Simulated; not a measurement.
**Simulated STM of Pb(110)-(1x3) missing row**

What would an STM show on Pb(110)-(1x3) missing row at several biases?

Main program and level: unnamed code; plane-wave DFT, PBE, built-in PAW, in the first sound run; inputs show where later runs differ.

### Step 1. The structure

The cell holds 14 atoms: 14 Pb. Its edges and angles: a = 14.850 Å, b = 3.500 Å, c = 24.000 Å, α = 90.0°, β = 90.0°, γ = 90.0°. Vacuum lies along c.

### Step 2. Relaxing the slab

The structure is relaxed first, because levels and dipoles at a surface follow the positions of the outer atoms.

Contents of input.yaml:

```yaml
crystal:
  lattice:
    - [14.85, 0.0, 0.0]
    - [0.0, 3.5001785669, 0.0]
    - [0.0, 0.0, 24.0003571337]
  atoms:
    - { symbol: Pb, position: [0.0, 0.0, 0.3541613965] }
    - { symbol: Pb, position: [0.33333333, 0.0, 0.3541613965] }
    - { symbol: Pb, position: [0.66666667, 0.0, 0.3541613965] }
    - { symbol: Pb, position: [0.16666667, 0.5, 0.4270806983] }
    - { symbol: Pb, position: [0.5, 0.5, 0.4270806983] }
    - { symbol: Pb, position: [0.83333333, 0.5, 0.4270806983] }
    - { symbol: Pb, position: [0.0, 0.0, 0.5] }
    - { symbol: Pb, position: [0.33333333, 0.0, 0.5] }
    - { symbol: Pb, position: [0.66666667, 0.0, 0.5] }
    - { symbol: Pb, position: [0.16666667, 0.5, 0.5729193017] }
    - { symbol: Pb, position: [0.5, 0.5, 0.5729193017] }
    - { symbol: Pb, position: [0.83333333, 0.5, 0.5729193017] }
    - { symbol: Pb, position: [0.0, 0.0, 0.6458386035] }
    - { symbol: Pb, position: [0.33333333, 0.0, 0.6458386035] }
kpoints:
  mp_grid: { grid: [2, 8, 1] }
hamiltonian:
  xc: pbe
scf:
  occupations: { method: fermi_dirac, width: 0.1 }
  convergence: { dr2_threshold: 1.0e-08 }
efield:
  axis: 3
  dipole_correction: true
  ramp_position: 0.97
  ramp_width: 0.06
relax:
  f_tol: 0.015
  max_steps: 90
  constraints: [{ sites: [0, 1, 2, 3, 4, 5] }]
output:
  write_potential: true
  write_density: true
  volumetric_format: npy
```

Run with:

```console
> dft run input.yaml --threads 4 --pin off --max-ram 6144MiB --backend cpu --events-out ev --progress --plain --runs-dir out
```

Numbers of over 12 decimals in the logs are rounded to 6 here.

Log:

```text
Engine: dft, x86_64-unknown-linux-gnu
Pseudopotentials: kind: paw
Pseudopotential: Pb, paw, valence charge 14, recommended cutoff 420 eV (normal), Pb.paw
Functional definition: PBE
  parameter kappa = 0.804
  parameter beta = 0.066725
  exchange = pbe_x(kappa = kappa, mu = beta*pi^2/3)
  correlation = pbe_c(beta = beta)
Crystal: 14 atoms, lattice volume = 1247.482 Å³
Basis set: ecut = 420 eV, 24359 PW (Γ), exchange–correlation on 200×48×324 points (8 copies of the dense FFT grid, shifted against one another)
Bands: 118, of which v1, the nominal top of the filled ones, is band 98 counted from 1 (97 counted from 0)
Symmetry: 4 space group operations
Space group: Pmm2 (ITA 25), of the structure as read, at distance tolerance 1.1e-4 Å
k-points: 10 of 16
Non-local potential: Pb, projectors of the file, l = 0: 2, l = 1: 2, l = 2: 2, l = 3: 2
PAW form: soft (Blöchl's): semilocal exchange-correlation on the pseudo side does not see the compensation charge
PAW one-centre angular grid: Pb, 590 points (default); XC on 64 Gauss nodes
Initial density: superposition of atomic densities (neutral atoms: chi_scale 0, normalization atom), corrected by the library's trained network
Initial wavefunctions: pseudopotential atomic-orbital guess
Functional: x = pbe(κ = 0.804, μ = 0.219515), c = pbe(β = 0.066725)
SCF iter   1: F=—  HF=-166687.677082 eV  |F-HF|=—  |Δ(HF+E_count)|=         —  Δρ=8.71e-4  dr2=4.48e-2  ethr=1.77e-3  p=-0.017 e·Å  D=-2.42e-3 V/Å  ΔV_dip=0.06 eV  dr2_dipole=2.95e-3  V_vac-E_F(+/−)=3.63/3.57 eV  ⟨swp⟩=7.8  Hψ=4808  notcnv=0
efield: sawtooth ramp at fractional position 0.9700 (set: `efield.ramp_position`, or a place that a band, a saddle search or an elastic batch's reference lends), width 0.0600; the density the first Hamiltonian is built on has a dipole p = -0.017 e·Å; the dipole correction subtracts the counter field D = -2.42e-3 V/Å, which shifts the + side's vacuum level by +0.06 eV against the − side's; the planar-averaged density in the ramp window peaks in size at 1.5e-5 e/Å³
preconditioner: auto → LDOS  [metal: Δε(μ)=0.052 eV  Ē_g=15.526 eV  σ=0.100 eV  W_gap=0.13  n_scr=156 (ndim 8)  ℏωp=14.7 eV  f_vac=0.586  D(μ)=9.04/eV (n_scr^D=36)  β→1.0]
SCF iter   2: F=—  HF=-166687.682418 eV  |F-HF|=—  |Δ(HF+E_count)|=   5.34e-3  Δρ=4.26e-4  dr2=5.38e-3  ethr=2.28e-5  p=-0.017 e·Å  D=-2.50e-3 V/Å  ΔV_dip=0.06 eV  dr2_dipole=3.33e-4  V_vac-E_F(+/−)=3.66/3.60 eV  ⟨swp⟩=2.5  Hψ=2443  notcnv=0  defer=19
SCF iter   3: F=—  HF=-166687.682542 eV  |F-HF|=—  |Δ(HF+E_count)|=   1.24e-4  Δρ=2.60e-4  dr2=1.59e-3  ethr=2.74e-6  p=-0.018 e·Å  D=-2.55e-3 V/Å  ΔV_dip=0.06 eV  dr2_dipole=2.00e-7  V_vac-E_F(+/−)=3.66/3.60 eV  ⟨swp⟩=2.0  Hψ=2189  notcnv=0  defer=19
SCF iter   4: F=—  HF=-166687.682227 eV  |F-HF|=—  |Δ(HF+E_count)|=   3.15e-4  Δρ=6.71e-5  dr2=1.52e-4  ethr=8.11e-7  p=-0.017 e·Å  D=-2.41e-3 V/Å  ΔV_dip=0.06 eV  dr2_dipole=7.15e-7  V_vac-E_F(+/−)=3.67/3.61 eV  ⟨swp⟩=2.0  Hψ=2118  notcnv=0  defer=19
SCF iter   5: F=—  HF=-166687.682233 eV  |F-HF|=—  |Δ(HF+E_count)|=   6.30e-6  Δρ=2.72e-5  dr2=2.38e-5  ethr=7.74e-8  p=-0.016 e·Å  D=-2.33e-3 V/Å  ΔV_dip=0.06 eV  dr2_dipole=2.62e-7  V_vac-E_F(+/−)=3.67/3.61 eV  ⟨swp⟩=2.5  Hψ=2144  notcnv=0  defer=19
SCF iter   6: F=—  HF=-166687.682186 eV  |F-HF|=—  |Δ(HF+E_count)|=   4.68e-5  Δρ=6.56e-6  dr2=1.25e-6  ethr=1.21e-8  p=-0.016 e·Å  D=-2.30e-3 V/Å  ΔV_dip=0.06 eV  dr2_dipole=1.60e-8  V_vac-E_F(+/−)=3.67/3.61 eV  ⟨swp⟩=2.4  Hψ=2161  notcnv=0  defer=19
SCF iter   7: F=—  HF=-166687.682230 eV  |F-HF|=—  |Δ(HF+E_count)|=   4.35e-5  Δρ=1.85e-6  dr2=8.99e-8  ethr=6.40e-10  p=-0.016 e·Å  D=-2.29e-3 V/Å  ΔV_dip=0.05 eV  dr2_dipole=1.01e-11  V_vac-E_F(+/−)=3.67/3.61 eV  ⟨swp⟩=2.0  Hψ=2171  notcnv=0  defer=19
SCF iter   8: F=-166687.682230 eV  HF=-166687.682230 eV  |F-HF|=3.78e-9  |Δ(HF+E_count)|=   3.27e-8  Δρ=6.13e-7  dr2=8.77e-9  ethr=5.10e-12  p=-0.016 e·Å  D=-2.29e-3 V/Å  ΔV_dip=0.05 eV  dr2_dipole=9.59e-14  V_vac-E_F(+/−)=3.67/3.61 eV  ⟨swp⟩=8.5  Hψ=9235  notcnv=0
SCF 1 converged in 8 iterations: F = -166687.682230 eV  dr2 = 8.77e-9
  greatest PAW one-centre occupation: 0.979 electrons in one spin orbital (limit 2), on the Pb atom at site 2 (counted from 0), in its partial waves of l = 2
relax step   1: F+E_penalty+E_count = -166687.68222992 eV  Δ(F+E_penalty+E_count) = +0.000e0 eV  max|allowed force component| = 3.324e-1 eV/Å  Δτ_max = 0.0000 Å  (8 SCF iters, accepted)
Initial density: handed on by an earlier stage of this run
Initial wavefunctions: those handed on with the density
iter 1 solved again at ethr=8.25e-6 eV; its pass at ethr=3.10e-3 eV (dr2=1.62e-2 eV) is discarded
SCF iter   1: F=—  HF=-166687.753168 eV  |F-HF|=—  |Δ(HF+E_count)|=         —  Δρ=6.24e-4  dr2=1.97e-2  ethr=8.25e-6  p=-0.016 e·Å  D=-2.29e-3 V/Å  ΔV_dip=0.05 eV  dr2_dipole=5.58e-3  V_vac-E_F(+/−)=3.68/3.62 eV  ⟨swp⟩=2.0  Hψ=3879  notcnv=0  defer=20
efield: sawtooth ramp at fractional position 0.9700 (set: `efield.ramp_position`, or a place that a band, a saddle search or an elastic batch's reference lends), width 0.0600; the density the first Hamiltonian is built on has a dipole p = -0.016 e·Å; the dipole correction subtracts the counter field D = -2.29e-3 V/Å, which shifts the + side's vacuum level by +0.05 eV against the − side's; the planar-averaged density in the ramp window peaks in size at 4.1e-7 e/Å³
preconditioner: auto → LDOS  [metal: Δε(μ)=0.030 eV  Ē_g=15.554 eV  σ=0.100 eV  W_gap=0.07  n_scr=156 (ndim 8)  ℏωp=14.7 eV  f_vac=0.589  D(μ)=8.55/eV (n_scr^D=32)  β→1.0]
SCF iter   2: F=—  HF=-166687.751645 eV  |F-HF|=—  |Δ(HF+E_count)|=   1.52e-3  Δρ=1.77e-4  dr2=7.83e-4  ethr=8.25e-6  p=-0.024 e·Å  D=-3.53e-3 V/Å  ΔV_dip=0.08 eV  dr2_dipole=1.64e-6  V_vac-E_F(+/−)=3.70/3.62 eV  ⟨swp⟩=2.0  Hψ=1322  notcnv=0  defer=20
SCF iter   3: F=—  HF=-166687.751711 eV  |F-HF|=—  |Δ(HF+E_count)|=   6.67e-5  Δρ=9.45e-5  dr2=2.12e-4  ethr=3.99e-7  p=-0.025 e·Å  D=-3.58e-3 V/Å  ΔV_dip=0.09 eV  dr2_dipole=4.63e-6  V_vac-E_F(+/−)=3.70/3.62 eV  ⟨swp⟩=2.0  Hψ=2148  notcnv=0  defer=20
SCF iter   4: F=—  HF=-166687.751666 eV  |F-HF|=—  |Δ(HF+E_count)|=   4.58e-5  Δρ=2.25e-5  dr2=9.41e-6  ethr=1.08e-7  p=-0.024 e·Å  D=-3.52e-3 V/Å  ΔV_dip=0.08 eV  dr2_dipole=1.65e-7  V_vac-E_F(+/−)=3.70/3.62 eV  ⟨swp⟩=2.0  Hψ=2138  notcnv=0  defer=20
SCF iter   5: F=—  HF=-166687.751662 eV  |F-HF|=—  |Δ(HF+E_count)|=   4.00e-6  Δρ=8.99e-6  dr2=2.01e-6  ethr=4.80e-9  p=-0.024 e·Å  D=-3.51e-3 V/Å  ΔV_dip=0.08 eV  dr2_dipole=1.08e-7  V_vac-E_F(+/−)=3.70/3.62 eV  ⟨swp⟩=2.1  Hψ=2181  notcnv=0  defer=20
[...]
SCF iter   6: F=—  HF=-166687.757250 eV  |F-HF|=—  |Δ(HF+E_count)|=   3.32e-8  Δρ=1.28e-6  dr2=3.52e-8  ethr=1.01e-10  p=-0.027 e·Å  D=-3.91e-3 V/Å  ΔV_dip=0.09 eV  dr2_dipole=9.92e-10  V_vac-E_F(+/−)=3.71/3.62 eV  ⟨swp⟩=2.0  Hψ=1948  notcnv=0  defer=23
SCF iter   7: F=-166687.757250 eV  HF=-166687.757250 eV  |F-HF|=9.31e-10  |Δ(HF+E_count)|=   4.02e-9  Δρ=2.23e-7  dr2=1.49e-9  ethr=5.10e-12  p=-0.027 e·Å  D=-3.91e-3 V/Å  ΔV_dip=0.09 eV  dr2_dipole=3.73e-11  V_vac-E_F(+/−)=3.71/3.62 eV  ⟨swp⟩=9.8  Hψ=8304  notcnv=0
SCF 3 converged in 7 iterations: F = -166687.757250 eV  dr2 = 1.49e-9
relax step   3: F+E_penalty+E_count = -166687.75725025 eV  Δ(F+E_penalty+E_count) = -5.589e-3 eV  max|allowed force component| = 2.208e-2 eV/Å  Δτ_max = 0.0506 Å  (7 SCF iters, accepted)
SCF iter   1: F=—  HF=-166687.757611 eV  |F-HF|=—  |Δ(HF+E_count)|=         —  Δρ=6.84e-5  dr2=1.12e-4  ethr=1.51e-6  p=-0.027 e·Å  D=-3.91e-3 V/Å  ΔV_dip=0.09 eV  dr2_dipole=6.44e-6  V_vac-E_F(+/−)=3.71/3.62 eV  ⟨swp⟩=3.4  Hψ=2640  notcnv=0  defer=23
efield: sawtooth ramp at fractional position 0.9700 (set: `efield.ramp_position`, or a place that a band, a saddle search or an elastic batch's reference lends), width 0.0600; the density the first Hamiltonian is built on has a dipole p = -0.027 e·Å; the dipole correction subtracts the counter field D = -3.91e-3 V/Å, which shifts the + side's vacuum level by +0.09 eV against the − side's; the planar-averaged density in the ramp window peaks in size at 3.4e-7 e/Å³
preconditioner: auto → LDOS  [metal: Δε(μ)=0.020 eV  Ē_g=15.554 eV  σ=0.100 eV  W_gap=0.05  n_scr=156 (ndim 8)  ℏωp=14.7 eV  f_vac=0.590  D(μ)=8.43/eV (n_scr^D=32)  β→1.0]
SCF iter   2: F=—  HF=-166687.757604 eV  |F-HF|=—  |Δ(HF+E_count)|=   6.85e-6  Δρ=2.31e-5  dr2=1.56e-5  ethr=5.70e-8  p=-0.026 e·Å  D=-3.84e-3 V/Å  ΔV_dip=0.09 eV  dr2_dipole=1.17e-6  V_vac-E_F(+/−)=3.71/3.62 eV  ⟨swp⟩=2.3  Hψ=2122  notcnv=0  defer=23
SCF iter   3: F=—  HF=-166687.757610 eV  |F-HF|=—  |Δ(HF+E_count)|=   5.78e-6  Δρ=1.24e-5  dr2=3.34e-6  ethr=7.98e-9  p=-0.026 e·Å  D=-3.83e-3 V/Å  ΔV_dip=0.09 eV  dr2_dipole=1.20e-7  V_vac-E_F(+/−)=3.71/3.62 eV  ⟨swp⟩=2.0  Hψ=2147  notcnv=0  defer=23
SCF iter   4: F=—  HF=-166687.757609 eV  |F-HF|=—  |Δ(HF+E_count)|=   4.99e-7  Δρ=1.93e-6  dr2=6.35e-8  ethr=1.71e-9  p=-0.026 e·Å  D=-3.83e-3 V/Å  ΔV_dip=0.09 eV  dr2_dipole=9.75e-12  V_vac-E_F(+/−)=3.71/3.62 eV  ⟨swp⟩=2.0  Hψ=2138  notcnv=0  defer=23
SCF iter   5: F=—  HF=-166687.757609 eV  |F-HF|=—  |Δ(HF+E_count)|=   9.32e-8  Δρ=8.40e-7  dr2=1.76e-8  ethr=5.10e-12  p=-0.026 e·Å  D=-3.83e-3 V/Å  ΔV_dip=0.09 eV  dr2_dipole=8.90e-10  V_vac-E_F(+/−)=3.71/3.62 eV  ⟨swp⟩=10.6  Hψ=8896  notcnv=0
SCF iter   6: F=-166687.757609 eV  HF=-166687.757609 eV  |F-HF|=7.86e-10  |Δ(HF+E_count)|=   5.03e-9  Δρ=2.48e-7  dr2=1.30e-9  ethr=5.10e-12  p=-0.026 e·Å  D=-3.83e-3 V/Å  ΔV_dip=0.09 eV  dr2_dipole=1.21e-11  V_vac-E_F(+/−)=3.71/3.62 eV  ⟨swp⟩=9.4  Hψ=7665  notcnv=0
SCF 4 converged in 6 iterations: F = -166687.757609 eV  dr2 = 1.30e-9
relax step   4: F+E_penalty+E_count = -166687.75760940 eV  Δ(F+E_penalty+E_count) = -3.592e-4 eV  max|allowed force component| = 5.412e-3 eV/Å  Δτ_max = 0.0117 Å  (6 SCF iters, accepted)
NSCF: frozen V_eff on 10 k-points
the band table was solved once a step of the walk had ended and its energy, with any forces and stress, was formed, with the checks that follow a solve (5617 applications of the Hamiltonian). They found nothing against the state; the energy, forces and stress were not computed again (output.eigenvalues in the input reference)
WARN: The output density's exchange-correlation potential varies sharply where the density is thin. Do not read a vacuum level from v_tot or v_xc, or from such a field of the output density. On a cell that repeats whose density bears no net charge and no dipole along the vacuum's axis use v_es (v_loc + v_h of the components); under efield.dipole_correction with no amplitude use v_es + v_field, which holds any externa [...]
SCF converged after 6 iterations
Free energy (F): -166687.757609 eV
Harris-Foulkes:  -166687.757609 eV  (|F-HF|=7.86e-10)
Internal energy: -166687.492236 eV  (E = F + TS)
E sigma→0 (E₀):  -166687.624922 eV
Entropy (-TS):   -0.265374 eV (-18.955 meV/atom)
Fermi energy:    1.309836 eV
Dipole field:    D = -0.003832 V/Å  (p = -0.026419 e·Å, saw-weighted, corrected)
Work function:   Φ+ = 3.7094 eV   Φ− = 3.6174 eV
Levels:          The Fermi level and band energies are counted from a zero that moves with the ramp; work functions are not
--- Per-component energies (eV) ---
  E_band       = -2390.876126
  E_kinetic    = 4035.676599
  E_local      = -131106.247828  (includes V_loc(G=0)·N_el)
  E_nonlocal   = 4893.239554
  E_hartree    = 63159.366861
  E_xc         = -3083.762018
  E_vxc        = -1845.022175  (∫ρ·V_xc dr)
  E_paw        = -145678.173036  (= ΣΔE_a)
  E_vpaw       = -4687.067729  (= ΣTr[D̂ρ^β])
  E_aug_tail   = 0.000680  (compensation charges beyond the density's cutoff)
  E_efield     = 0.000051  (sawtooth field / dipole correction)
  E_vefield    = -0.190076  (∫n·V_field dr)
  E_ewald      = 41092.406903
  E_smearing   = -0.265374  (= −TS)
  E_closure    = -0.000000  (closes the sum)
  Σ components = -166687.757609   (vs F -166687.757609, Δ=0.00e0)
--- Forces (eV/Å), atoms counted from 1 ---
  atom   1  Pb    -0.03920817     0.00000000     0.27421452
  atom   2  Pb     0.03920817     0.00000000     0.27421452
  atom   3  Pb     0.00000000     0.00000000     0.29354300
  atom   4  Pb     0.00000000    -0.00000000    -0.24405357
  atom   5  Pb     0.01358392    -0.00000000    -0.29781825
  atom   6  Pb    -0.01358392    -0.00000000    -0.29781825
  atom   7  Pb     0.00541212     0.00000000     0.00048723
  atom   8  Pb    -0.00541212     0.00000000     0.00048723
  atom   9  Pb     0.00000000    -0.00000000    -0.00085277
  atom  10  Pb     0.00000000     0.00000000     0.00257584
  atom  11  Pb     0.00139647    -0.00000000    -0.00340427
  atom  12  Pb    -0.00139647    -0.00000000    -0.00340427
  atom  13  Pb     0.00056602     0.00000000     0.00091412
  atom  14  Pb    -0.00056602     0.00000000     0.00091412
  max |Σ_I F_I| component: 8.03e-7 eV/Å
--- Band table (eV; the first three rows and the last of 10) ---
  k-point 0: bands = [... 94 lower, 0.6783, 1.2088, 1.8629, 2.1536, 2.2543, 2.7482, 3.0739, 3.2144, ... 16 higher]
  k-point 1: bands = [... 94 lower, 0.7895, 1.3668, 1.8347, 1.9309, 2.2700, 2.3978, 2.7289, 2.7530, ... 16 higher]
  k-point 2: bands = [... 94 lower, 0.7510, 0.9161, 1.1648, 1.3028, 1.3691, 1.5855, 1.6146, 1.8462, ... 16 higher]
  k-point 9: bands = [... 94 lower, -0.6336, -0.5249, -0.4386, -0.1460, 0.9255, 1.2042, 1.7225, 1.8284, ... 16 higher]
--- Relaxed structure (4 steps of the walk, 4 accepted, 0 SCFs on fresh bases) ---
  F+E_penalty+E_count = -166687.75760940 eV   max|allowed force component| = 5.412e-3 eV/Å
  atoms:
    - { symbol: Pb, position: [1.666666669754489e-9, 0.0, 0.3541613965] }
    - { symbol: Pb, position: [0.333333, 0.0, 0.3541613965] }
    - { symbol: Pb, position: [0.666667, 0.0, 0.3541613965] }
    - { symbol: Pb, position: [0.166667, 0.500000, 0.4270806983] }
    - { symbol: Pb, position: [0.500000, 0.500000, 0.4270806983] }
    - { symbol: Pb, position: [0.833333, 0.500000, 0.4270806983] }
    - { symbol: Pb, position: [-0.000235066, 3.006378583511033e-19, 0.500790] }
    - { symbol: Pb, position: [0.333568, 3.0063785835110443e-19, 0.500790] }
    - { symbol: Pb, position: [0.666667, -2.1187720973005052e-19, 0.499443] }
    - { symbol: Pb, position: [0.166667, 0.500000, 0.578899] }
    - { symbol: Pb, position: [0.497798, 0.500000, 0.573059] }
    - { symbol: Pb, position: [0.835536, 0.500000, 0.573059] }
    - { symbol: Pb, position: [-0.0039871, -1.739745834292646e-18, 0.641268] }
    - { symbol: Pb, position: [0.337320, -1.739745834292644e-18, 0.641268] }
```

Run time: 99 s. Hardware: 4 threads of Intel Xeon Platinum 8488C (Sapphire Rapids), shared host; peak memory 3.2 GiB; 6.3 min of CPU time.

The steps of the relaxation:

| step | energy less that of the first step (eV) | largest force component (eV/Å) |
| --- | --- | --- |
| 1 | 0.0000 | 0.3324 |
| 2 | -0.0694 | 0.0952 |
| 3 | -0.0750 | 0.0221 |
| 4 | -0.0754 | 0.0054 |

The run keeps the 4 symmetry operations that it works with, so distortions that break them were not tested.

The atoms that moved most (Å):

| atom | dx | dy | dz | length |
| --- | --- | --- | --- | --- |
| Pb10 | 0.000 | 0.000 | 0.144 | 0.144 |
| Pb14 | 0.059 | 0.000 | -0.110 | 0.125 |
| Pb13 | -0.059 | 0.000 | -0.110 | 0.125 |
| Pb12 | 0.033 | 0.000 | 0.003 | 0.033 |
| Pb11 | -0.033 | 0.000 | 0.003 | 0.033 |
| Pb8 | 0.003 | 0.000 | 0.019 | 0.019 |
| Pb7 | -0.003 | 0.000 | 0.019 | 0.019 |
| Pb9 | 0.000 | 0.000 | -0.013 | 0.013 |

Numbers from this step:

| Property | Result |
| --- | --- |
| energy at zero smearing | -166687.6249 eV |
| work function, upper face | 3.709 eV |
| work function, lower face | 3.617 eV |
| dipole along the normal | -0.02642 e·Å |
| step between the vacuum levels | 0.09198 eV |

The relaxation took 4 steps and lowered the energy by 0.075 eV; the largest force on the free atoms ends at 0.0054 eV/Å.

The work function of the upper face is 3.71 eV.

(Continued in part 2 of 3.)

[Logs are printed without paths, hosts, clocks, repeated set-up lines and the standing remarks that a program may print on its own settings, such as how far it seeks lower states.]

[Hosts, paths, dates, database ids (printed as entryN), source tags and the programs' standing remarks are cut or masked in the printed files.]
